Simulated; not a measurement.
# SnGe (model cell, started as wurtzite): phonon inputs changed

Wanted: the effect of changed and faulty phonon settings on SnGe (model cell, started as wurtzite).

Method: DFT LDA, scalar-relativistic, plane waves, PAW; PAW set soft_1.

The structure was built from a prototype and need not be the compound's stable phase.

### 1. Starting point

The structure is hexagonal, space group P6_3mc (No. 186). Conventional cell: a = 4.268 Å, b = 4.268 Å, c = 7.027 Å, α = 90.00°, β = 90.00°, γ = 120.00°. Nearest to Ge lie 4 Sn at 2.62 to 2.63 Å. Nearest to Sn lie 4 Ge at 2.62 to 2.63 Å. Farther neighbours are not listed.

### 2. Modes at Γ

The cell comes from relaxations at this level that are not shown. The zone centre comes first: it holds the modes that light can see, as far as symmetry allows. No field response is asked, since the mesh shows no gap.

Contents of input.yaml:

```yaml
crystal:
  lattice:
    - [4.2675118304, -2.9397e-06, 0.0]
    - [-2.1337533693, 3.6957751259, 0.0]
    - [0.0, 0.0, 7.0268211067]
  atoms:
    - { symbol: Ge, position: [0.3333333333, 0.6666666667, 0.0002850668] }
    - { symbol: Ge, position: [0.6666666667, 0.3333333333, 0.5002850668] }
    - { symbol: Sn, position: [0.3333333333, 0.6666666667, 0.3747149332] }
    - { symbol: Sn, position: [0.6666666667, 0.3333333333, 0.8747149332] }
kpoints:
  mp_grid: { grid: [12, 12, 6] }
hamiltonian:
  xc: lda
  pseudopotentials: { kind: paw, paw: { folder: soft_1 }, xc_functional: pbe }
scf:
  occupations: { method: methfessel_paxton, width: 0.2 }
output:
  eigenvalues: true
phonons:
  method: dfpt
```

Launch:

```
> dft run input.yaml --threads 4 --pin off --max-ram 10240MiB --backend cpu --events-out ev --progress --plain --runs-dir out
```

Numbers of over 12 decimals in the logs are rounded to 6 here.

Output:

```text
Engine: dft, x86_64-unknown-linux-gnu
Pseudopotentials: kind: paw
Pseudopotential: Ge, paw, valence charge 14, recommended cutoff 420 eV (normal), soft_1/Ge.paw
Pseudopotential: Sn, paw, valence charge 14, recommended cutoff 420 eV (normal), soft_1/Sn.paw
Functional definition: SPW92
  exchange = slater_x
  correlation = pw_c
Crystal: 4 atoms, lattice volume = 110.825 Å³
Basis set: ecut = 420 eV, 2177 PW (Γ), exchange–correlation on 60×60×96 points (8 copies of the dense FFT grid, shifted against one another)
Bands: 34, of which v1, the nominal top of the filled ones, is band 28 counted from 1 (27 counted from 0)
Symmetry: 12 space group operations
k-points: 242 of 864 (irreducible under 2 space group operations, time reversal used)
Non-local potential: Ge, projectors of the file, l = 0: 2, l = 1: 2, l = 2: 3, l = 3: 1
Non-local potential: Sn, projectors of the file, l = 0: 2, l = 1: 2, l = 2: 2, l = 3: 1
PAW form: soft (Blöchl's): semilocal exchange-correlation on the pseudo side does not see the compensation charge
PAW frozen core: Ge, regenerated for the run's functional, and the local potential with it (the file was generated under x = pbe(κ = 0.804, μ = 0.219515), c = pbe(β = 0.066725))
PAW frozen core: Sn, regenerated for the run's functional, and the local potential with it (the file was generated under x = pbe(κ = 0.804, μ = 0.219515), c = pbe(β = 0.066725))
PAW one-centre angular grid: Ge, 590 points (default); XC on 64 Gauss nodes
PAW one-centre angular grid: Sn, 590 points (default); XC on 64 Gauss nodes
Initial density: superposition of atomic densities (chi_scale 0.1, normalization cell, long waves kept (reshape's long-wave potential 0.00 eV rms))
Initial wavefunctions: pseudopotential atomic-orbital guess
Functional: x = slater, c = lda
SCF iter   1: F=—  HF=-20190.746092 eV  |F-HF|=—  |Δ(HF+E_count)|=         —  Δρ=2.87e-2  dr2=1.08e0  ethr=3.10e-3  ⟨swp⟩=6.1  Hψ=35656  notcnv=0
preconditioner: auto → Resta (q_TF=auto, 2.435 Å⁻¹)  ε∞=2.6  [insulator: Δε(μ)=0.132 eV  Ē_g=20.894 eV  σ=0.200 eV  W_gap=0.52  n_scr=22 (ndim 8)  ℏωp=26.4 eV  f_vac=0.011  D(μ)=0.13/eV (n_scr^D=0)  ε∞_Penn≈2.6]
SCF iter   2: F=—  HF=-20190.495229 eV  |F-HF|=—  |Δ(HF+E_count)|=   2.51e-1  S|Δr|=    0.00e0  Δρ=1.57e-2  dr2=3.11e-1  ethr=1.94e-3  ⟨swp⟩=2.0  Hψ=11234  notcnv=0  defer=280
SCF iter   3: F=—  HF=-20190.414913 eV  |F-HF|=—  |Δ(HF+E_count)|=   8.03e-2  S|Δr|=    0.00e0  Δρ=2.29e-3  dr2=6.35e-3  ethr=5.56e-4  ⟨swp⟩=2.0  Hψ=9883  notcnv=0  defer=280
SCF iter   4: F=—  HF=-20190.414105 eV  |F-HF|=—  |Δ(HF+E_count)|=   8.09e-4  S|Δr|=    0.00e0  Δρ=8.67e-4  dr2=1.01e-3  ethr=1.13e-5  ⟨swp⟩=2.0  Hψ=14726  notcnv=0  defer=280
SCF iter   5: F=—  HF=-20190.413626 eV  |F-HF|=—  |Δ(HF+E_count)|=   4.79e-4  S|Δr|=    0.00e0  Δρ=3.73e-4  dr2=1.90e-4  ethr=1.81e-6  ⟨swp⟩=2.0  Hψ=14724  notcnv=0  defer=280
SCF iter   6: F=—  HF=-20190.413696 eV  |F-HF|=—  |Δ(HF+E_count)|=   7.03e-5  S|Δr|=    0.00e0  Δρ=9.35e-5  dr2=1.30e-5  ethr=3.39e-7  ⟨swp⟩=3.0  Hψ=15281  notcnv=0  defer=280
SCF iter   7: F=—  HF=-20190.413704 eV  |F-HF|=—  |Δ(HF+E_count)|=   7.79e-6  S|Δr|=    0.00e0  Δρ=1.70e-5  dr2=3.13e-7  ethr=2.31e-8  ⟨swp⟩=3.0  Hψ=15159  notcnv=0  defer=280
SCF iter   8: F=—  HF=-20190.413702 eV  |F-HF|=—  |Δ(HF+E_count)|=   1.46e-6  S|Δr|=    0.00e0  Δρ=2.61e-6  dr2=7.80e-9  ethr=5.60e-10  ⟨swp⟩=2.0  Hψ=14949  notcnv=0  defer=282
SCF iter   9: F=—  HF=-20190.413702 eV  |F-HF|=—  |Δ(HF+E_count)|=  4.87e-10  S|Δr|=    0.00e0  Δρ=4.49e-7  dr2=2.35e-10  ethr=1.39e-11  ⟨swp⟩=2.0  Hψ=14763  notcnv=0  defer=282
SCF iter  10: F=-20190.413702 eV  HF=-20190.413702 eV  |F-HF|=7.28e-12  |Δ(HF+E_count)|=  1.46e-11  S|Δr|=    0.00e0  Δρ=6.28e-8  dr2=4.38e-12  ethr=1.00e-12  ⟨swp⟩=10.7  Hψ=46598  notcnv=0
SCF 1 converged in 10 iterations: F = -20190.413702 eV  dr2 = 4.38e-12
  greatest PAW one-centre occupation: 0.998 electrons in one spin orbital (limit 2), on the Ge atom at site 0 (counted from 0), in its partial waves of l = 2
DFPT response loops at Γ: preconditioner auto → Kerker (q_TF=auto, 2.435 Å⁻¹) (partly filled bands, converged f_vac=0.067); β = 1.00, the filter's whole step (`scf.mixing.beta` (0.50) is not read by the response loops under this deck's `scf.mixing.preconditioner`; to damp them name `kerker` or `kerker_dos`, under which they read `scf.mixing.beta`, and type it under 1.00, their step now; both keys bind the ground state too); Broyden in place of MSR1
SCF converged after 10 iterations
Stability not checked: this state was not tested for a lower state beside it, because cold or Methfessel-Paxton smearing, or corrected tetrahedra, fill the levels in a way that the test cannot read (fill_not_monotonic; see scf.lower_state_search)
Free energy (F): -20190.413702 eV
Harris-Foulkes:  -20190.413702 eV  (|F-HF|=7.28e-12)
Internal energy: -20190.414611 eV  (E = F + TS)
E sigma→0 (E₀):  -20190.413930 eV
Entropy (-TS):   0.000909 eV (0.227 meV/atom)
Fermi energy:    8.194478 eV
--- Per-component energies (eV) ---
  E_band       = -552.488758
  E_kinetic    = 526.474674
  E_local      = -7178.722668  (includes V_loc(G=0)·N_el)
  E_nonlocal   = 739.896272
  E_hartree    = 3447.572338
  E_xc         = -393.211300
  E_vxc        = -294.046693  (∫ρ·V_xc dr)
  E_paw        = -12319.685007  (= ΣΔE_a)
  E_vpaw       = -1241.235497  (= ΣTr[D̂ρ^β])
  E_aug_tail   = 0.000583  (compensation charges beyond the density's cutoff)
  E_ewald      = -5017.405939
  E_core_change = 4.666435  (= ΣΔE_core)
  E_smearing   = 0.000909  (= −TS)
  E_closure    = -0.000000  (closes the sum)
  Σ components = -20190.413702   (vs F -20190.413702, Δ=0.00e0)
--- Band table (eV; the first three rows and the last of 242) ---
  k-point 0: bands = [... 24 lower, 6.8413, 7.5597, 7.8955, 8.0807, 8.3013, 8.3013, 10.3433, 10.3433, ... 2 higher]
  k-point 1: bands = [... 24 lower, 6.9096, 6.9096, 7.9748, 8.1430, 8.1430, 8.8974, 10.5013, 10.5013, ... 2 higher]
  k-point 2: bands = [... 24 lower, 7.1083, 7.1083, 7.7921, 7.7921, 8.2087, 8.9701, 10.8717, 10.8717, ... 2 higher]
  k-point 241: bands = [... 24 lower, 4.8019, 4.8019, 6.1121, 6.1121, 9.5182, 9.5182, 11.9683, 11.9683, ... 2 higher]
--- Phonons (Γ-DFPT): 4 representative perturbations + reference, on 242 of 864 k-points (Σ response iterations 12) ---
  k mesh reduced under 2 symmetry operations, with k and −k counted as one. Each operation leaves every solved perturbation unchanged. A smaller set is not used because it would not reduce the number of displacements times k-points to solve
  ASR residual: 8.090e-5 → 0.000e0 eV/Å²; symmetrization residual: 1.946e-4 eV/Å²
  ASR residual per site (eV/Å²): 8.09e-5 8.09e-5 6.14e-5 6.14e-5
  Γ frequencies (cm⁻¹): 0.00 0.00 0.00 36.97 36.97 158.17 207.64 227.19 227.19 236.20 237.01 237.01
  non-analytic LO–TO correction: not included (Born effective charges unavailable; polar crystals: no LO–TO splitting at Γ)
```

Run time: 37 s. Hardware: 4 threads of AMD EPYC 9R45 (Zen 5), shared host; peak memory 3 GiB; 2.3 min of CPU time.

This step gave:

- volume per atom: 27.71 Å³
- gap on the k-mesh: 0 eV
- sum-rule residual before enforcement: 8.09e-5 eV/Å²
- point group: 6mm
- highest optical mode at the zone centre (no LO-TO term): 237.0 cm⁻¹
- lowest optical zone-centre mode: 36.97 cm⁻¹

Patterns of degenerate modes are one choice out of their space. The modes at Γ (shares of kinetic energy by element, %):

| mode | frequency (cm⁻¹) | symmetry | Ge % | Sn % |
| --- | --- | --- | --- | --- |
| 1 | 0.0 | acoustic | 38 | 62 |
| 2 | 0.0 | acoustic | 38 | 62 |
| 3 | 0.0 | acoustic | 38 | 62 |
| 4 | 37.0 | E2 | 38 | 62 |
| 5 | 37.0 | E2 | 38 | 62 |
| 6 | 158.2 | B1 | 9 | 91 |
| 7 | 207.6 | B1 | 91 | 9 |
| 8 | 227.2 | E2 | 62 | 38 |
| 9 | 227.2 | E2 | 62 | 38 |
| 10 | 236.2 | A1 | 62 | 38 |
| 11 | 237.0 | E1 | 62 | 38 |
| 12 | 237.0 | E1 | 62 | 38 |

Displacements in mode 4 (37.0 cm⁻¹), the largest set to 1:
```
Ge1 -0.65 -0.99  0.00
Ge2  0.65  0.99  0.00
Sn3  0.65  1.00  0.00
Sn4 -0.65 -1.00  0.00
```

Displacements in mode 7 (207.6 cm⁻¹), the largest set to 1:
```
Ge1  0.00  0.00 -1.00
Ge2  0.00  0.00  1.00
Sn3  0.00  0.00  0.25
Sn4  0.00  0.00 -0.25
```

Before it was imposed, the acoustic sum rule was missed by 8.1e-5 eV/Å². Small misses are needed for a sound result but don't prove that mesh and cutoff are converged. The lowest optical mode is real, 37.0 cm⁻¹.

### 3. Response at finite wavevector

Stability and thermal properties need the whole zone. Linear response on a 3×3×2 q mesh gives force constants as far as a supercell of that size would.

input.yaml: that of step 2 with these lines changed.

```diff
@@ -21 +21,9 @@
   method: dfpt
+  qmesh: [3, 3, 2]
+  temperatures: { t_max: 1000, t_step: 50 }
+  qpath:
+    path:
+      - [[0.0, 0.0, 0.0], [0.5, 0.0, 0.0], [0.33333333, 0.33333333, 0.0], [0.0, 0.0, 0.0], [0.0, 0.0, 0.5], [0.5, 0.0, 0.5], [0.33333333, 0.33333333, 0.5], [0.0, 0.0, 0.5]]
+      - [[0.5, 0.0, 0.5], [0.5, 0.0, 0.0]]
+      - [[0.33333333, 0.33333333, 0.5], [0.33333333, 0.33333333, 0.0]]
+    npoints: 10
```

Output:

```text
Warning: phonons: the dynamical matrix that this run interpolates holds no multipole term above the dipole-dipole one, and a site of this crystal is no centre of inversion, so its interpolated transverse optical and acoustic branches and sound speeds can stay off near Gamma, and the density of states and the thermodynamics with them. What a run solves at a wave vector of phonons.qpoints, Gamma apart, where the deck admits one, is free of this, and under fd what a larger phonons.supercell samples
[...]
Crystal: 4 atoms, lattice volume = 110.825 Å³
Basis set: ecut = 420 eV, 2177 PW (Γ), exchange–correlation on 60×60×96 points (8 copies of the dense FFT grid, shifted against one another)
Bands: 34, of which v1, the nominal top of the filled ones, is band 28 counted from 1 (27 counted from 0)
Symmetry: 12 space group operations
k-points: 76 of 864 (time reversal used)
[...]
SCF iter   1: F=—  HF=-20190.746090 eV  |F-HF|=—  |Δ(HF+E_count)|=         —  Δρ=2.87e-2  dr2=1.08e0  ethr=3.10e-3  ⟨swp⟩=6.1  Hψ=11189  notcnv=0
[...]
SCF iter  10: F=-20190.413702 eV  HF=-20190.413702 eV  |F-HF|=3.64e-12  |Δ(HF+E_count)|=  2.55e-11  S|Δr|=    0.00e0  Δρ=6.29e-8  dr2=4.41e-12  ethr=1.00e-12  ⟨swp⟩=10.3  Hψ=14387  notcnv=0
SCF 1 converged in 10 iterations: F = -20190.413702 eV  dr2 = 4.41e-12
[...]
iter 1 solved again at ethr=3.49e-7 eV; its pass at ethr=3.10e-3 eV (dr2=1.95e-4 eV) is discarded
SCF iter   1: F=—  HF=-20190.413703 eV  |F-HF|=—  |Δ(HF+E_count)|=         —  Δρ=1.70e-6  dr2=1.70e-9  ethr=3.49e-7  ⟨swp⟩=3.2  Hψ=16769  notcnv=0
eigensolver tolerance schedule: the retry pair's looser diagonalisation over-reported the residual by 114665.49 of it (diagonalisation noise at an unbounded share of the residual, at the tolerance the schedule requests for it); recorded, not acted on — ethr = c·dr2/N_el stays at c = 1.0e-1
[...]
SCF iter   2: F=—  HF=-20190.413702 eV  |F-HF|=—  |Δ(HF+E_count)|=   6.84e-7  S|Δr|=    0.00e0  Δρ=9.73e-7  dr2=5.40e-10  ethr=3.04e-12  ⟨swp⟩=4.0  Hψ=7402  notcnv=0
[...]
SCF iter   7: F=-20190.413702 eV  HF=-20190.413702 eV  |F-HF|=7.28e-12  |Δ(HF+E_count)|=  7.28e-12  S|Δr|=    0.00e0  Δρ=5.16e-8  dr2=1.66e-12  ethr=1.00e-12  ⟨swp⟩=2.1  Hψ=5182  notcnv=0
SCF 2 converged in 7 iterations: F = -20190.413702 eV  dr2 = 1.66e-12
[...]
phonons: the bands overlap, so this run is a metal and interpolates without the dipole-dipole term. If the crystal is really an insulator or semiconductor, its LO-TO splitting is missing
NSCF: frozen V_eff on 76 k-points
[...]
DFPT response loops at q = (0, 0, 0) (fractional): preconditioner auto → Kerker (q_TF=auto, 2.435 Å⁻¹) (partly filled bands, converged f_vac=0.067); β = 1.00, the filter's whole step (`scf.mixing.beta` (0.50) is not read by the response loops under this deck's `scf.mixing.preconditioner`; to damp them name `kerker` or `kerker_dos`, under which they read `scf.mixing.beta`, and type it under 1.00, their step now; both keys bind the ground state too); Broyden in place of MSR1
[...]
SCF converged after 10 iterations
[...]
Free energy (F): -20190.413702 eV
[...]
Internal energy: -20190.414611 eV  (E = F + TS)
E sigma→0 (E₀):  -20190.413930 eV
Entropy (-TS):   0.000909 eV (0.227 meV/atom)
Fermi energy:    8.194478 eV
[...]
--- Band table (eV; the first three rows and the last of 76) ---
  k-point 0: bands = [... 24 lower, 6.8413, 7.5597, 7.8955, 8.0807, 8.3013, 8.3013, 10.3433, 10.3433, ... 2 higher]
  k-point 1: bands = [... 24 lower, 6.9096, 6.9096, 7.9748, 8.1430, 8.1430, 8.8974, 10.5013, 10.5013, ... 2 higher]
  k-point 2: bands = [... 24 lower, 7.1083, 7.1083, 7.7921, 7.7921, 8.2087, 8.9701, 10.8717, 10.8717, ... 2 higher]
  k-point 75: bands = [... 24 lower, 4.3291, 4.3291, 6.3455, 6.3455, 9.2692, 9.2692, 11.9262, 11.9262, ... 2 higher]
--- Phonons (Γ-DFPT): 4 representative perturbations + reference (Σ response iterations 13) ---
  ASR residual: 5.051e-5 → 0.000e0 eV/Å²; symmetrization residual: 1.121e-5 eV/Å²
  ASR residual per site (eV/Å²): 1.37e-5 1.37e-5 5.05e-5 5.05e-5
[...]
--- Phonons (arbitrary-q DFPT): 6 irreducible q on the 3×3×2 mesh ---
  q = [0.0000, 0.0000, 0.0000] (star 1, of the zone-centre solve; hermiticity 1.07e-6, symmetrization 5.36e-7): -0.00 -0.00 0.00 36.97 36.97 158.17 207.64 227.19 227.19 236.20 237.01 237.01
  q = [0.0000, 0.0000, -0.5000] (star 1, 4 solved perturbations in 1072 linear systems a pass and spin channel, the states on 436 of 864 k-point pairs; hermiticity 1.23e-5, symmetrization 2.36e-6): 36.56 36.56 36.56 36.56 102.65 102.65 225.99 225.99 232.29 232.29 232.29 232.29
[...]
sum rule: each row above includes the acoustic sum rule's correction from the zone centre's row sums; it moved no ω² by more than (0.34 cm⁻¹)²
  mesh force constants: q→R imaginary residual 1.25e-16; ASR residual 5.051e-5 → 0.000e0 eV/Å²; symmetrization residual 7.105e-15 eV/Å²
  interpolated dispersion: 93 rows × 12 modes
  density of states and harmonic sums: on the 18×18×10 q-mesh, interpolated from the force constants of a 3×3×2 supercell (no non-analytic term)
  largest difference from the sums on the solved wave vectors: F 3.95e-2 eV, S 5.38e-5 and C_V 1.43e-5 eV/K
  zero-point energy: 0.112054 eV/cell   skipped modes (ω ≤ 0): 3   left out of the sums: 7.72e-5 of the cell's modes: C_V's classical limit lies that fraction below 3 k_B per atom; for a crystal, a wire or a layer, F and S can be off by more, and a phonons.interpolated_qmesh denser along its periods is the remedy for the sampling
```

The job ended after 13 min (4 threads; peak memory 5.9 GiB; 50 min of CPU time).

Numbers from this step:

- sum-rule residual before enforcement: 5.05e-5 eV/Å²
- lowest frequency on the path: 0 cm⁻¹
- highest frequency on the path or at a solved wavevector: 237.0 cm⁻¹
- mean frequency: 150.6 cm⁻¹
- Debye temperature (second moment): 313 K
- logarithmic mean frequency: 126.3 cm⁻¹
- lowest mode on the q mesh (acoustic modes at Γ apart): 36.56 cm⁻¹
- zero-point energy per atom: 28.01 meV
- heat capacity at 300 K: 23.65 J/(mol atoms K)
- vibrational entropy at 300 K: 38.12 J/(mol atoms K)
- edges of the widest gap between branches, on path and mesh: 158.2, 182.6 cm⁻¹

Frequencies (cm⁻¹) solved at each irreducible wavevector; negative means imaginary. Frequencies by wavevector, by row:

| q in reciprocal lattice units | star | mode 1 | mode 2 | mode 3 | mode 4 | mode 10 | mode 11 | mode 12 |
| --- | --- | --- | --- | --- | --- | --- | --- | --- |
| 0 0 0 | 1 | 0 | 0 | 0 | 37 | 236.2 | 237 | 237 |
| 0 0 -0.5 | 1 | 36.6 | 36.6 | 36.6 | 36.6 | 232.3 | 232.3 | 232.3 |
| 0 0.3333 0 | 6 | 39.4 | 49.2 | 55.6 | 77.6 | 227.5 | 231.2 | 234.5 |
| 0 0.3333 -0.5 | 6 | 50.1 | 50.1 | 57.3 | 57.3 | 224.8 | 228.9 | 228.9 |
| 0.3333 0.3333 0 | 2 | 73 | 73.2 | 73.2 | 75.4 | 226.1 | 226.1 | 234.9 |
| 0.3333 0.3333 -0.5 | 2 | 47.6 | 47.6 | 77.5 | 77.5 | 223.7 | 226.9 | 226.9 |

Symmetry leaves 6 wavevectors to solve. The lowest mode among them, the acoustic zeros apart, lies at q = (0, 0, -0.5) and is real, 36.6 cm⁻¹.

(Continued in part 2 of 2.)

[Logs are printed without paths, hosts, clocks, repeated set-up lines and the standing remarks that a program may print on its own settings, such as how far it seeks lower states.]

[Hosts, paths, dates, database ids (printed as entryN), source tags and the programs' standing remarks are cut or masked in the printed files.]
